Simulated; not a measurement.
# Pulling apart: C2, between Pd (111) faces with pyramids, part 2 of 2

Wanted: the geometry, energy and conductance at each step of a pull.

DFT PBE, plane waves, PAW; relaxation of a junction, electrodes held but for their tips (the session's first sound run).

So far, conductance of the junction (G₀): step 3 (transmission between the leads, displacement 0 Å) 1.13; step 5 (displacement 0.3 Å) 1.22; step 7 (displacement 0.6 Å) 1.39.

## (9) The open system, displacement 0.9 Å

This step: DFT PBE, plane waves, PAW; transmission of a junction between electrodes.

input.yaml

```yaml
crystal:
  lattice:
    - [8.3580021536, 0.0, 0.0]
    - [4.1790010768, 7.2382421899, 0.0]
    - [0.0, 0.0, 26.389374137]
  atoms:
    - { symbol: Pd, position: [0.722222222, 0.722222222, -3.0e-10] }
    - { symbol: Pd, position: [0.722222222, 0.055555556, -3.0e-10] }
    - { symbol: Pd, position: [0.722222222, 0.388888889, -3.0e-10] }
    - { symbol: Pd, position: [0.055555556, 0.722222222, -3.0e-10] }
    - { symbol: Pd, position: [0.0555555557, 0.0555555557, -3.0e-10] }
    - { symbol: Pd, position: [0.0555555557, 0.3888888887, -3.0e-10] }
    - { symbol: Pd, position: [0.388888889, 0.722222222, -3.0e-10] }
    - { symbol: Pd, position: [0.3888888887, 0.0555555557, -3.0e-10] }
[... 52 atom lines left out ...]
    - { symbol: Pd, position: [0.944444444, 0.277777778, 0.9138001507] }
    - { symbol: Pd, position: [0.277777778, 0.611111111, 0.9138001507] }
    - { symbol: Pd, position: [0.277777778, 0.944444444, 0.9138001507] }
    - { symbol: Pd, position: [0.277777778, 0.277777778, 0.9138001507] }
kpoints:
  mp_grid: { grid: [4, 4, 1] }
scf:
  occupations: { method: fermi_dirac, width: 0.1 }
hamiltonian:
  xc: pbe
output:
  transmission:
    leads: [[55, 0]]
    e_range: [-0.42, 0.42]
    de: 0.035
    kmesh: [4, 4]
  write_potential: true
  write_density: true
  volumetric_format: npy
```

Command:

```bash
> dft run input.yaml --threads 16 --pin off --max-ram 61440MiB --backend cuda --events-out ev --progress --plain --runs-dir out --max-vram 78GiB
```

It took 1.8 min on 1 × NVIDIA GB200 with 16 threads of Arm Neoverse V2, shared host; peak memory 6.5 GiB.

The transmission, one spin by energy, zero at the Fermi level:

```csv
energy (eV),"transmission, one spin"
-0.420,1.62
-0.385,1.66
-0.350,1.75
-0.315,1.34
-0.280,1.40
-0.245,1.49
-0.210,1.22
-0.175,1.39
-0.140,1.73
-0.105,1.80
-0.070,1.70
-0.035,1.76
0.000,1.78
0.035,1.26
0.070,0.850
0.105,0.640
0.140,0.527
0.175,0.459
0.210,0.408
0.245,0.364
0.280,0.330
0.315,0.299
0.350,0.271
0.385,0.246
0.420,0.220
```

The conductance is 1.59 G₀. The conductance is 1.1 times that of the last run that gave one. The lead's Hamiltonian steps by 59.2 meV, which the program calls too much for a lead. The largest term of the program's error estimate is 115 %, from the steps of its leads' Hamiltonians or their offsets.

## (10) Relaxing the junction, displacement 1.3 Å

This step: DFT PBE, plane waves, PAW; relaxation of a junction, electrodes held but for their tips.

The electrodes are moved to a displacement of 1.3 Å, starting from the last relaxed geometry, with the added length put in thirds behind each tip atom and into one gap between the tips; the free atoms then relax.

The cell differs from the one that the last finished run ended in (c 26.389 → 26.789 Å).

input.yaml

```yaml
crystal:
  lattice:
    - [8.3580021536, 0.0, 0.0]
    - [4.1790010768, 7.2382421899, 0.0]
    - [0.0, 0.0, 26.789374137]
  atoms:
    - { symbol: Pd, position: [0.722222222, 0.722222222, 0.0] }
    - { symbol: Pd, position: [0.722222222, 0.055555556, 0.0] }
    - { symbol: Pd, position: [0.722222222, 0.388888889, 0.0] }
    - { symbol: Pd, position: [0.055555556, 0.722222222, 0.0] }
    - { symbol: Pd, position: [0.055555556, 0.055555556, 0.0] }
    - { symbol: Pd, position: [0.055555556, 0.388888889, 0.0] }
    - { symbol: Pd, position: [0.388888889, 0.722222222, 0.0] }
    - { symbol: Pd, position: [0.388888889, 0.055555556, 0.0] }
[... 52 atom lines left out ...]
    - { symbol: Pd, position: [0.944444444, 0.277777778, 0.915087226] }
    - { symbol: Pd, position: [0.277777778, 0.611111111, 0.915087226] }
    - { symbol: Pd, position: [0.277777778, 0.944444444, 0.915087226] }
    - { symbol: Pd, position: [0.277777778, 0.277777778, 0.915087226] }
kpoints:
  mp_grid: { grid: [2, 2, 1] }
scf:
  occupations: { method: fermi_dirac, width: 0.1 }
hamiltonian:
  xc: pbe
relax:
  constraints:
    - { sites: [0, 1, 2, 3, 4, 5, 6, 7, 8, 9, 10, 11, 12, 13, 14, 15, 16, 17, 18, 19, 20, 21, 22, 23, 24, 25, 26, 37, 38, 39, 40, 41, 42, 43, 44, 45, 46, 47, 48, 49, 50, 51, 52, 53, 54, 55, 56, 57, 58, 59, 60, 61, 62, 63] }
  f_tol: 0.05
  max_steps: 45
```

Wall time 8.2 s (1 × NVIDIA GB200 with 16 threads); peak memory 1.7 GiB.

The largest force component on a free atom ends at 0.007 eV/Å, under the limit of 0.05. The apex atoms end 5.19 Å apart, and their nearest bridge atoms lie at 1.95 Å (Pd–C) and 1.95 Å (Pd–C).

## (11) Transmission, displacement 1.3 Å

This step: DFT PBE, plane waves, PAW; transmission of a junction between electrodes.

input.yaml

```yaml
crystal:
  lattice:
    - [8.3580021536, 0.0, 0.0]
    - [4.1790010768, 7.2382421899, 0.0]
    - [0.0, 0.0, 26.789374137]
  atoms:
    - { symbol: Pd, position: [0.722222222, 0.722222222, -1.0e-10] }
    - { symbol: Pd, position: [0.722222222, 0.055555556, -1.0e-10] }
    - { symbol: Pd, position: [0.722222222, 0.388888889, -1.0e-10] }
    - { symbol: Pd, position: [0.055555556, 0.722222222, -1.0e-10] }
    - { symbol: Pd, position: [0.0555555557, 0.0555555557, -1.0e-10] }
    - { symbol: Pd, position: [0.0555555557, 0.3888888887, -1.0e-10] }
    - { symbol: Pd, position: [0.388888889, 0.722222222, -1.0e-10] }
    - { symbol: Pd, position: [0.3888888887, 0.0555555557, -1.0e-10] }
[... 52 atom lines left out ...]
    - { symbol: Pd, position: [0.944444444, 0.277777778, 0.9150872259] }
    - { symbol: Pd, position: [0.277777778, 0.611111111, 0.9150872259] }
    - { symbol: Pd, position: [0.277777778, 0.944444444, 0.9150872259] }
    - { symbol: Pd, position: [0.277777778, 0.277777778, 0.9150872259] }
kpoints:
  mp_grid: { grid: [4, 4, 1] }
scf:
  occupations: { method: fermi_dirac, width: 0.1 }
hamiltonian:
  xc: pbe
output:
  transmission:
    leads: [[55, 0]]
    e_range: [-0.42, 0.42]
    de: 0.035
    kmesh: [4, 4]
  write_potential: true
  write_density: true
  volumetric_format: npy
```

Wall time 1.8 min (1 × NVIDIA GB200 with 16 threads); peak memory 6.5 GiB; 17 min of CPU time.

The conductance is 1.63 G₀. The conductance is 1.0 times that of the last run that gave one. The lead's Hamiltonian steps by 59.0 meV, which the program calls too much for a lead. The largest term of the program's error estimate is over 1000 %, from the steps of its leads' Hamiltonians or their offsets.

## (12) Relaxing the junction, displacement 1.8 Å

This step: DFT PBE, plane waves, PAW; relaxation of a junction, electrodes held but for their tips.

The electrodes are moved to a displacement of 1.8 Å, starting from the last relaxed geometry, with the added length put in thirds behind each tip atom and into one gap between the tips; the free atoms then relax.

The cell differs from the one that the last finished run ended in (c 26.789 → 27.289 Å).

input.yaml

```yaml
crystal:
  lattice:
    - [8.3580021536, 0.0, 0.0]
    - [4.1790010768, 7.2382421899, 0.0]
    - [0.0, 0.0, 27.289374137]
  atoms:
    - { symbol: Pd, position: [0.722222222, 0.722222222, 0.0] }
    - { symbol: Pd, position: [0.722222222, 0.055555556, 0.0] }
    - { symbol: Pd, position: [0.722222222, 0.388888889, 0.0] }
    - { symbol: Pd, position: [0.055555556, 0.722222222, 0.0] }
    - { symbol: Pd, position: [0.055555556, 0.055555556, 0.0] }
    - { symbol: Pd, position: [0.055555556, 0.388888889, 0.0] }
    - { symbol: Pd, position: [0.388888889, 0.722222222, 0.0] }
    - { symbol: Pd, position: [0.388888889, 0.055555556, 0.0] }
[... 52 atom lines left out ...]
    - { symbol: Pd, position: [0.944444444, 0.277777778, 0.916643011] }
    - { symbol: Pd, position: [0.277777778, 0.611111111, 0.916643011] }
    - { symbol: Pd, position: [0.277777778, 0.944444444, 0.916643011] }
    - { symbol: Pd, position: [0.277777778, 0.277777778, 0.916643011] }
kpoints:
  mp_grid: { grid: [2, 2, 1] }
scf:
  occupations: { method: fermi_dirac, width: 0.1 }
hamiltonian:
  xc: pbe
relax:
  constraints:
    - { sites: [0, 1, 2, 3, 4, 5, 6, 7, 8, 9, 10, 11, 12, 13, 14, 15, 16, 17, 18, 19, 20, 21, 22, 23, 24, 25, 26, 37, 38, 39, 40, 41, 42, 43, 44, 45, 46, 47, 48, 49, 50, 51, 52, 53, 54, 55, 56, 57, 58, 59, 60, 61, 62, 63] }
  f_tol: 0.05
  max_steps: 45
```

Wall time 6.9 s (1 × NVIDIA GB200 with 16 threads); peak memory 1.6 GiB.

The largest force component on a free atom ends at 0.013 eV/Å, under the limit of 0.05. The apex atoms end 5.12 Å apart, and their nearest bridge atoms lie at 1.92 Å (Pd–C) and 1.92 Å (Pd–C).

## (13) Comparing the runs

Times are for 1 × NVIDIA GB200 with 16 threads of Arm Neoverse V2, shared host. Results by setting:

```csv
no.,displacement (Å),energy at zero smearing less the lowest (eV),time,memory (GiB)
1,0,0,6.5 s,1.7
2,0.3,0.4401,5.9 s,1.6
3,0.6,0.9570,6.7 s,1.6
4,0.9,1.492,7.6 s,1.6
5,1.3,2.141,8.2 s,1.7
6,1.8,2.772,6.9 s,1.6
```

## (14) Transmission between the leads, displacement 1.8 Å

This step: DFT PBE, plane waves, PAW; transmission of a junction between electrodes.

input.yaml

```yaml
crystal:
  lattice:
    - [8.3580021536, 0.0, 0.0]
    - [4.1790010768, 7.2382421899, 0.0]
    - [0.0, 0.0, 27.289374137]
  atoms:
    - { symbol: Pd, position: [0.722222222, 0.722222222, -1.0e-10] }
    - { symbol: Pd, position: [0.722222222, 0.055555556, -1.0e-10] }
    - { symbol: Pd, position: [0.722222222, 0.388888889, -1.0e-10] }
    - { symbol: Pd, position: [0.055555556, 0.722222222, -1.0e-10] }
    - { symbol: Pd, position: [0.0555555557, 0.0555555557, -1.0e-10] }
    - { symbol: Pd, position: [0.0555555557, 0.3888888887, -1.0e-10] }
    - { symbol: Pd, position: [0.388888889, 0.722222222, -1.0e-10] }
    - { symbol: Pd, position: [0.3888888887, 0.0555555557, -1.0e-10] }
[... 52 atom lines left out ...]
    - { symbol: Pd, position: [0.944444444, 0.277777778, 0.9166430109] }
    - { symbol: Pd, position: [0.277777778, 0.611111111, 0.9166430109] }
    - { symbol: Pd, position: [0.277777778, 0.944444444, 0.9166430109] }
    - { symbol: Pd, position: [0.277777778, 0.277777778, 0.9166430109] }
kpoints:
  mp_grid: { grid: [4, 4, 1] }
scf:
  occupations: { method: fermi_dirac, width: 0.1 }
hamiltonian:
  xc: pbe
output:
  transmission:
    leads: [[55, 0]]
    e_range: [-0.42, 0.42]
    de: 0.035
    kmesh: [4, 4]
  write_potential: true
  write_density: true
  volumetric_format: npy
```

Elapsed: 1.9 min, on 1 × NVIDIA GB200 with 16 threads; peak memory 6.6 GiB.

The conductance is 1.19 G₀. The conductance is 0.73 times that of the last run that gave one. The lead's Hamiltonian steps by 59.0 meV, which the program calls too much for a lead. The largest term of the program's error estimate is over 1000 %, from the steps of its leads' Hamiltonians or their offsets.

## (15) Side by side

Times are for 1 × NVIDIA GB200 with 16 threads of Arm Neoverse V2, shared host. The runs compared:

```csv
no.,displacement (Å),conductance at 300 K (G₀),time,memory (GiB)
1,0,1.131,1.8 min,6.6
2,0.3,1.216,1.9 min,6.5
3,0.6,1.389,1.7 min,6.4
4,0.9,1.588,1.8 min,6.5
5,1.3,1.629,1.8 min,6.5
6,1.8,1.190,1.9 min,6.6
```

The runs together. Transmission against energy, zero at the Fermi level:

```csv
energy (eV),0,0.3,0.6,0.9,1.3,1.8
-0.420,1.92,1.71,1.61,1.62,1.66,1.38
-0.385,2.29,2.04,1.83,1.66,1.12,0.639
-0.350,2.75,2.48,2.14,1.75,1.13,0.531
-0.280,2.57,2.44,1.93,1.40,0.913,0.447
-0.245,2.42,2.44,2.02,1.49,1.07,0.658
-0.210,2.04,2.12,1.83,1.22,0.771,0.468
-0.175,1.96,2.05,1.95,1.39,0.878,0.571
-0.140,1.78,1.90,2.04,1.73,1.21,0.975
-0.070,1.15,1.24,1.45,1.70,1.83,2.03
-0.035,0.895,0.996,1.26,1.76,2.23,1.36
0.000,1.02,1.23,1.38,1.78,1.70,1.16
0.035,1.16,1.25,1.87,1.26,1.06,0.973
0.070,1.73,1.53,0.974,0.850,0.783,0.697
0.140,0.705,0.584,0.539,0.527,0.487,0.362
0.175,0.505,0.472,0.463,0.459,0.407,0.285
0.210,0.421,0.418,0.418,0.408,0.347,0.234
0.245,0.407,0.391,0.382,0.364,0.299,0.197
0.280,0.352,0.360,0.353,0.330,0.264,0.172
0.350,0.323,0.321,0.302,0.271,0.21,0.137
0.385,0.310,0.302,0.278,0.246,0.189,0.124
0.420,0.291,0.279,0.252,0.220,0.168,0.111
```

## (16) What came out

```json
{"conductance at 0 Å": "1.13 G₀", "conductance at 0.3 Å": "1.22 G₀", "conductance at 0.6 Å": "1.39 G₀", "conductance at 0.9 Å": "1.59 G₀", "conductance at 1.3 Å": "1.63 G₀", "conductance at 1.8 Å": "1.19 G₀", "largest mean force between two steps, from the relaxed energies": "2.85 nN"}
```

What this shows: Along the trace the conductance goes from 1.13 G₀ to 1.19 G₀, with a maximum of 1.63 G₀ on the way. The mean force, from the relaxations' energies at zero smearing, peaks at 2.85 nN between 0.6 and 0.9 Å, and it has not fallen to half of that by the last step, so the contact still bears load. From the first step to the last, the distance that grows most is that between a tip atom and the electrode behind it, from 2.73 to 3.56 Å. Only 10 atoms are free, and every relaxation keeps 12 symmetry operations or more, which bars some slips and sideways moves. On the relaxations' thin mesh such forces are good to some tenths of a nN. Each step is relaxed from the one before without thermal motion; a real trace also samples thermal rearrangements. Transport is coherent and elastic here: the atoms are frozen, so scattering by vibrations plays no part. In 6 runs the program finds the step of the lead's Hamiltonian too large, so longer leads may change the transmission. One term of the program's error estimate for a conductance, of a junction or of the perfect wire, exceeds 1000 % in this session. A junction with open d shells ran without spin, and none was tried there; atoms at the junction may want a moment.

[Logs are printed without paths, hosts, clocks, repeated set-up lines and the standing remarks that a program may print on its own settings, such as how far it seeks lower states.]

[Hosts, paths, dates, database ids (printed as entryN), source tags and the programs' standing remarks are cut or masked in the printed files.]
